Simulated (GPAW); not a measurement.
# GaAs (honeycomb monolayer): G0W0 on several meshes in GPAW

Aim: the GW shift of GaAs (honeycomb monolayer) against the k mesh.

Method: LDA and many-body steps on it, plane waves, in GPAW 26.7.0.

## (1) The starting structure

The cell holds 2 atoms: 1 Ga and 1 As. Its edges and angles: a = 3.972 Å, b = 3.972 Å, c = 11.400 Å, α = 90.0°, β = 90.0°, γ = 120.0°. Vacuum lies along c.

As a file:

```xyz
2
Lattice="3.9722 0.0000 0.0000 -1.9861 3.4401 0.0000 0.0000 0.0000 11.4000" Properties=species:S:1:pos:R:3
Ga    0.0000    2.2934    5.4153
As    1.9861    1.1467    5.9847
```

The structure was relaxed with LDA. The runs that relaxed it are not among those shown.

## (2) Empty states on the mesh, 9×9×1 mesh, 363 bands

This step: GPAW 26.7.0; DFT, LDA, plane waves, PAW.

The sums over transitions need many empty states on a uniform mesh; this step solves for them.

Contents of run.py:

```python
import json
import numpy as np
from gpaw.mpi import world
from gpaw import GPAW

calc = GPAW('gs.gpw').fixed_density(kpts={'size': (9, 9, 1), 'gamma': True},
    parallel={'domain': 1, 'band': 1},
    txt='nscf.txt')
calc.diagonalize_full_hamiltonian(nbands=363)
calc.write('full.gpw', mode='all')
res = {}
kpts = calc.get_ibz_k_points()
res['kpts'] = kpts
res['eigenvalues'] = [calc.get_eigenvalues(kpt=k) for k in range(len(kpts))]
res['n_electrons'] = calc.get_number_of_electrons()

if world.rank == 0:
    with open('result.json', 'w') as f:
        json.dump(res, f, default=lambda x: x.tolist())
```

Run with:

```bash
$ mpirun -n 4 gpaw python run.py
```

Numbers of over 12 decimals in the logs are rounded to 6 here.

Output:

```text
Diagonalizing LCAO Hamiltonian
Converting LCAO to pw mode
convergence criteria:
- Maximum integral of absolute [eigenst]ate change: 4e-08 eV^2 / valence electron
maximum number of iterations: 100

SCF iterations
|iter     |     time |      energy | eigst |  dens |
|iter:   1|  |             | +0.85 |       |
|iter:   2|  |             | +0.03 |       |
|iter:   3|  |             | -0.85 |       |
[...]
|iter:   7|  |             | -5.61 |       |
|iter:   8|  |             | -6.60 |       |
|iter:   9|  |             | -7.48c|       |
SCF steps: 9
  __  _  _
 | _ |_)|_||  |
 |__||  | ||/\| - 26.7.0

Input parameters:
  mode=PW(ecut=450.000000),
  convergence={'density': 1e-06, 'bands': -3},
  gpts=array([20, 20, 56]),
  kpts=MonkhorstPack(size=(9, 9, 1), gamma=True),
  maxiter=100,
  nbands=11,
  occupations=Occupations(name='fermi-dirac', width=0.001, fixmagmom=False),
  parallel={'domain': 1, 'band': 1},
  xc=XC(name='LDA')
Matrix size: 3363x3363
# Writing to full.gpw (mode='all')
  [... matrices ...]

timing:  # [seconds]
  Total: 102.688  # ━━━━━━━━━━━━━━━━━━━━━━━━━━━━━━━━━━━━━━━━━━━━━━━━━━━━━━━━━
```

It took 1.8 min on 4 MPI ranks of Arm Neoverse V1, shared host; peak memory 4.4 GiB.

This step gave:

* gap: 1.271 eV
* k of the valence top: 0.3333, 0.3333, 0
* k of the conduction bottom: 0, 0, 0
* least direct gap: 1.387 eV
* k points computed: 12
* lowest point of the top converged band, above the valence top: 99.9551 eV

On this mesh the gap is 1.271 eV.

## (3) 9×9×1

Now the one-shot GW correction: screening in the RPA, then the self-energy of the levels asked for.

This step: G0W0 on LDA, plane waves, PAW.

Contents of run.py:

```python
import json
import numpy as np
from gpaw.mpi import world
from gpaw.response.g0w0 import G0W0

gw = G0W0('full.gpw',
    filename='gw',
    kpts=[0, 6],
    bands=(2, 6),
    ecut=60,
    nbands=164,
    truncation='2D',
    integrate_gamma='sphere',
    q0_correction=True,
    frequencies={'type': 'nonlinear', 'domega0': 0.15, 'omega2': 15.0},
    eta=0.1,
    nblocksmax=True)
gw.calculate()
res = {mode: {k: v for k, v in r.items() if k != 'sigma_eskwn'}
       for mode, r in gw.all_results.items()}

if world.rank == 0:
    with open('result.json', 'w') as f:
        json.dump(res, f, default=lambda x: x.tolist())
```

Run with:

```bash
$ mpirun -n 4 gpaw python run.py
```

Output:

```text
Using integrator: PointIntegrator
NonLinearFrequencyDescriptor(from 0.000 to 72.497 eV, 162 points)
Nonperiodic BCs:  [False False  True]
Using integrator: PointIntegrator
NonLinearFrequencyDescriptor(from 0.000 to 72.497 eV, 162 points)
Nonperiodic BCs:  [False False  True]
Applying analytical 2D correction to W:
    Evaluating Gamma point contribution to W on a 13x13x1 grid
  ___  _ _ _
 |   || | | |
 | | || | | |
 |__ ||_____|
 |___|

BZ k-points: Symmetries present (total): 6

  [... matrices ...]
81 k-points: 9 x 9 x 1 Monkhorst-Pack grid
12 k-points in the irreducible part of the Brillouin zone
       k-points in crystal coordinates                weights
   0:     0.00000000    0.00000000    0.00000000          1/81
   1:     0.11111111    0.00000000    0.00000000          6/81
   2:     0.22222222   -0.11111111    0.00000000          6/81
   3:     0.22222222    0.00000000    0.00000000          6/81
   4:     0.33333333   -0.11111111    0.00000000         12/81
   5:     0.33333333    0.00000000    0.00000000          6/81
   6:     0.33333333    0.33333333    0.00000000          2/81
   7:     0.44444444   -0.22222222    0.00000000          6/81
   8:     0.44444444   -0.11111111    0.00000000         12/81
   9:     0.44444444    0.00000000    0.00000000          6/81
          ...
  11:     0.44444444    0.44444444    0.00000000          6/81

Distributing spins, k-points and bands (1 x 2 x 4) over 1 process
Number of blocks: 4

Quasi particle states:
k-points (IBZ indices): [0, 6]
Band range: (2, 6)
  [... matrices ...]
Computational parameters:
Plane wave cut-off: 60 eV
Number of bands: 164
Coulomb cutoff: 2D
Broadening: 0.1 eV

fxc modes: GW
Kernel: RPA
Using full-frequency real axis integration
Summing all q:

Calculating screened Coulomb potential
2D Coulomb truncation
NonLinearFrequencyDescriptor(from 0.000 to 72.497 eV, 162 points)
Removing empty qpoint cache files...

Calculating chi0 body with:
    Ground state adapter containing:
    Number of spins: 1
    Number of kpoints: 81
    Number of irreducible kpoints: 12
    Number of completely occupied states: 4
    Number of partially occupied states: 4
    Occupied states memory: 1.3671875 M / cpu

    Linear response parametrization:
    q_c: [0.0, 0.0, 0.0]
    Number of frequency points: 162
    Planewave cutoff: 60.0
    Number of bands: 164
    Number of planewaves: 177
    Broadening (eta): 0.1
    comm.size: 4
    kncomm.size: 1
    blockcomm.size: 4

    Memory estimate of potentially large arrays:
        chi0_wGG: 19.360725 M / cpu
Integrating chi0 body.

Symmetries of q_c:
    Direct symmetries (Uq -> q): 6
    Indirect symmetries (TUq -> q): 6
In total 12 allowed symmetries.

  [... matrices ...]
12 groups of equivalent kpoints. 85.185185% reduction.

Integral kind: spectral function
Integrating chi0 head and wings.

Symmetries of q_c:
    Direct symmetries (Uq -> q): 6
    Indirect symmetries (TUq -> q): 6
In total 12 allowed symmetries.

  [... matrices ...]
12 groups of equivalent kpoints. 85.185185% reduction.

Integral kind: spectral function wings

Calculating chi0 body with:
    Ground state adapter containing:
    Number of spins: 1
    Number of kpoints: 81
    Number of irreducible kpoints: 12
    Number of completely occupied states: 4
    Number of partially occupied states: 4
    Occupied states memory: 1.3671875 M / cpu

[... the further q-points ...]

Results:
f:      Occupation numbers
eps:     KS-eigenvalues [eV]
vxc:     KS vxc [eV]
exx:     Exact exchange [eV]
sigma:   Self-energies [eV]
dsigma:  Self-energy derivatives
Z:       Renormalization factors
qp:      QP-energies [eV]

k-point 0 (0): (0.000, 0.000, 0.000)                GW
band       f     eps     vxc     exx   sigma  dsigma       Z      qp
                                                                   GW
   2   1.000  -2.784 -15.111 -16.377   0.936  -0.374   0.728  -3.024
   3   1.000  -2.784 -15.111 -16.377   0.936  -0.374   0.728  -3.024
   4   0.000  -1.397 -14.695 -10.674  -2.317  -0.359   0.736  -0.143
   5   0.000   0.805  -6.771  -3.593  -2.470  -0.339   0.747   1.334

k-point 1 (6): (0.333, 0.333, 0.000)                GW
band       f     eps     vxc     exx   sigma  dsigma       Z      qp
                                                                   GW
   2   1.000  -6.023 -12.438 -15.205   2.254  -0.555   0.643  -6.352
   3   1.000  -2.668 -12.634 -14.051   0.914  -0.429   0.700  -3.020
   4   0.000  -0.846 -10.670  -6.852  -2.662  -0.406   0.711  -0.023
   5   0.000   2.746  -7.829  -3.921  -3.239  -0.350   0.741   3.241
```

Wall time 98 s (4 MPI ranks); peak memory 1.5 GiB.

Numbers from this step:

```yaml
g0w0_gap_on_the_points_computed: 2.877 eV
least_direct_g0w0_gap_on_the_computed_points: 2.882 eV
z_at_the_valence_top: 0.6998
z_at_the_conduction_bottom: 0.7361
starting_gap_on_the_mesh: 1.271 eV
k_of_the_valence_top: 0.3333, 0.3333, 0
k_of_the_conduction_bottom: 0, 0, 0
```

The gap on the mesh goes from 1.27 eV to 2.88 eV, a correction of +1.61 eV.

## (4) Empty states on the mesh, 6×6×1 mesh, 174 bands

This step: DFT, LDA, plane waves, PAW.

Contents of run.py:

```python
import json
import numpy as np
from gpaw.mpi import world
from gpaw import GPAW

calc = GPAW('gs.gpw').fixed_density(kpts={'size': (6, 6, 1), 'gamma': True},
    nbands=203,
    convergence={'bands': 174},
    txt='nscf.txt')
calc.write('full.gpw', mode='all')
res = {}
kpts = calc.get_ibz_k_points()
res['kpts'] = kpts
res['eigenvalues'] = [calc.get_eigenvalues(kpt=k) for k in range(len(kpts))]
res['n_electrons'] = calc.get_number_of_electrons()

if world.rank == 0:
    with open('result.json', 'w') as f:
        json.dump(res, f, default=lambda x: x.tolist())
```

Run with:

```bash
$ mpirun -n 4 gpaw python run.py
```

Output:

```text
Diagonalizing LCAO Hamiltonian
Converting LCAO to pw mode
convergence criteria:
- Maximum integral of absolute [eigenst]ate change: 4e-08 eV^2 / valence electron
maximum number of iterations: 100

SCF iterations
|iter     |     time |      energy | eigst |  dens |
|iter:   1|  |             | +4.78 |       |
|iter:   2|  |             | +3.58 |       |
|iter:   3|  |             | +2.48 |       |
[...]
|iter:  14|  |             | -6.80 |       |
|iter:  15|  |             | -7.23 |       |
|iter:  16|  |             | -7.62c|       |
SCF steps: 16
  __  _  _
 | _ |_)|_||  |
 |__||  | ||/\| - 26.7.0

Input parameters:
  mode=PW(ecut=450.000000),
  convergence={'bands': 174},
  gpts=array([20, 20, 56]),
  kpts=MonkhorstPack(size=(6, 6, 1), gamma=True),
  maxiter=100,
  nbands=203,
  occupations=Occupations(name='fermi-dirac', width=0.001, fixmagmom=False),
  parallel={},
  xc=XC(name='LDA')
# Writing to full.gpw (mode='all')
  [... matrices ...]

timing:  # [seconds]
  Total: 0.047  # ━━━━━━━━━━━━━━━━━━━━━━━━━━━━━━━━━━━━━━━━━━━━━━━━━━━━━━━━━━━
```

Wall time 44 s (4 MPI ranks); peak memory 0.9 GiB; 2.9 min of CPU time.

Numbers from this step:

| Item | Value |
| --- | --- |
| gap | 1.271 eV |
| k of the valence top | 0.3333, 0.3333, 0 |
| k of the conduction bottom | 0, 0, 0 |
| least direct gap | 1.387 eV |
| k points computed | 7 |
| lowest point of the top converged band, above the valence top | 57.7936 eV |

On this mesh the gap is 1.271 eV.

## (5) 6×6×1

This step: G0W0 on LDA, plane waves, PAW.

Contents of run.py:

```python
import json
import numpy as np
from gpaw.mpi import world
from gpaw.response.g0w0 import G0W0

gw = G0W0('full.gpw',
    filename='gw',
    kpts=[0, 4],
    bands=(2, 6),
    ecut=60,
    nbands=164,
    truncation='2D',
    integrate_gamma='sphere',
    q0_correction=True,
    frequencies={'type': 'nonlinear', 'domega0': 0.15, 'omega2': 15.0},
    eta=0.1,
    nblocksmax=True)
gw.calculate()
res = {mode: {k: v for k, v in r.items() if k != 'sigma_eskwn'}
       for mode, r in gw.all_results.items()}

if world.rank == 0:
    with open('result.json', 'w') as f:
        json.dump(res, f, default=lambda x: x.tolist())
```

Run with:

```bash
$ mpirun -n 4 gpaw python run.py
```

Output:

```text
Using integrator: PointIntegrator
NonLinearFrequencyDescriptor(from 0.000 to 72.497 eV, 162 points)
Nonperiodic BCs:  [False False  True]
Using integrator: PointIntegrator
NonLinearFrequencyDescriptor(from 0.000 to 72.497 eV, 162 points)
Nonperiodic BCs:  [False False  True]
Applying analytical 2D correction to W:
    Evaluating Gamma point contribution to W on a 19x19x1 grid
  ___  _ _ _
 |   || | | |
 | | || | | |
 |__ ||_____|
 |___|

BZ k-points: Symmetries present (total): 6

  [... matrices ...]
36 k-points: 6 x 6 x 1 Monkhorst-Pack grid + [1/12,1/12,0.000000]
7 k-points in the irreducible part of the Brillouin zone
       k-points in crystal coordinates                weights
   0:     0.00000000    0.00000000    0.00000000          1/36
   1:     0.16666667    0.00000000    0.00000000          6/36
   2:     0.33333333   -0.16666667    0.00000000          6/36
   3:     0.33333333    0.00000000    0.00000000          6/36
   4:     0.33333333    0.33333333    0.00000000          2/36
   5:     0.50000000    0.33333333    0.00000000         12/36
   6:     0.50000000    0.50000000    0.00000000          3/36

Distributing spins, k-points and bands (1 x 2 x 4) over 1 process
Number of blocks: 4

Quasi particle states:
k-points (IBZ indices): [0, 4]
Band range: (2, 6)
  [... matrices ...]
Computational parameters:
Plane wave cut-off: 60 eV
Number of bands: 164
Coulomb cutoff: 2D
Broadening: 0.1 eV

fxc modes: GW
Kernel: RPA
Using full-frequency real axis integration
Summing all q:

Calculating screened Coulomb potential
2D Coulomb truncation
NonLinearFrequencyDescriptor(from 0.000 to 72.497 eV, 162 points)
Removing empty qpoint cache files...

Calculating chi0 body with:
    Ground state adapter containing:
    Number of spins: 1
    Number of kpoints: 36
[...]
q_c: [1.3877787807814457e-17, 1.3877787807814457e-17, 0.0]
    Number of frequency points: 162
    Planewave cutoff: 60.0
    Number of bands: 164
    Number of planewaves: 177
    Broadening (eta): 0.1
    comm.size: 4
    kncomm.size: 1
    blockcomm.size: 4

    Memory estimate of potentially large arrays:
        chi0_wGG: 19.360725 M / cpu
Integrating chi0 body.

Symmetries of q_c:
    Direct symmetries (Uq -> q): 6
    Indirect symmetries (TUq -> q): 6
In total 12 allowed symmetries.

  [... matrices ...]
7 groups of equivalent kpoints. 80.555556% reduction.

Integral kind: spectral function
Integrating chi0 head and wings.

Symmetries of q_c:
    Direct symmetries (Uq -> q): 6
    Indirect symmetries (TUq -> q): 6
In total 12 allowed symmetries.

  [... matrices ...]
7 groups of equivalent kpoints. 80.555556% reduction.

Integral kind: spectral function wings

Calculating chi0 body with:
    Ground state adapter containing:
    Number of spins: 1
    Number of kpoints: 36
    Number of irreducible kpoints: 7
    Number of completely occupied states: 4
    Number of partially occupied states: 4
[... the further q-points ...]

Results:
f:      Occupation numbers
eps:     KS-eigenvalues [eV]
vxc:     KS vxc [eV]
exx:     Exact exchange [eV]
sigma:   Self-energies [eV]
dsigma:  Self-energy derivatives
Z:       Renormalization factors
qp:      QP-energies [eV]

k-point 0 (0): (0.000, 0.000, 0.000)                GW
band       f     eps     vxc     exx   sigma  dsigma       Z      qp
                                                                   GW
   2   1.000  -2.784 -15.111 -16.482   1.015  -0.404   0.712  -3.038
   3   1.000  -2.784 -15.111 -16.482   1.015  -0.404   0.712  -3.038
   4   0.000  -1.397 -14.695 -10.514  -2.452  -0.409   0.710  -0.170
[...]
k-point 1 (4): (0.333, 0.333, 0.000)                GW
band       f     eps     vxc     exx   sigma  dsigma       Z      qp
                                                                   GW
[...]
4   0.000  -0.846 -10.670  -6.842  -2.687  -0.438   0.695  -0.052
   5   0.000   2.746  -7.829  -3.923  -3.247  -0.370   0.730   3.227
```

It took 38 s on 4 MPI ranks; peak memory 1.4 GiB.

Numbers from this step:

```
G0W0 gap on the points computed              : 2.835 eV
least direct G0W0 gap on the computed points : 2.868 eV
Z at the valence top                         : 0.6893
Z at the conduction bottom                   : 0.7099
starting gap on the mesh                     : 1.271 eV
k of the valence top                         : 0.3333, 0.3333, 0
k of the conduction bottom                   : 0, 0, 0
```

Against G0W0 in GPAW (9×9×1 mesh, 164 bands, screening to 60 eV, full frequency, Hilbert transform), the gap moves by −0.042 eV.

## (6) The runs together

Times are wall times on 4 MPI ranks of Arm Neoverse V1, shared host, good to a factor of about two.

```tsv
run	mesh	bands	screening cutoff (eV)	DFT gap (eV)	gap on the mesh (eV)	direct (eV)	time
9×9×1	9×9×1	164	60	1.271	2.877	2.882	98 s
6×6×1	6×6×1	164	60	1.271	2.835	2.868	38 s
```

## (7) Results

```json
{
  "9×9×1": "2.877 eV",
  "6×6×1": "2.835 eV",
  "known limits": "not at the basis limit; no spin-orbit coupling"
}
```

What this shows: 6×6×1: −0.042 eV against 9×9×1. Bands and cutoff are finite, so the gap is not at the basis limit. The miss can reach some tenths of an eV and take either sign; the mesh is an error of its own. These stock PAW sets were not made for GW; the filled d or f shell of As and Ga lies in the frozen core, which bears on start and correction. In the G0W0 runs levels were corrected at 2 k points alone, so a gap called «on the mesh» is the least over those, and an edge elsewhere would be missed. The many-body steps are scalar-relativistic: spin-orbit coupling is not in them.

[Paths, hosts, dates, memory and timing lines, banners, echoed tables and standing remarks are left out of the program output.]

[Logs are printed without paths, hosts, clocks, repeated set-up lines and the standing remarks that a program may print on its own settings, such as how far it seeks lower states.]

[Runs of the session that timed out or met a known fault of the program may be left out.]

[Hosts, paths, dates, database ids (printed as entryN), source tags and the programs' standing remarks are cut or masked in the printed files.]
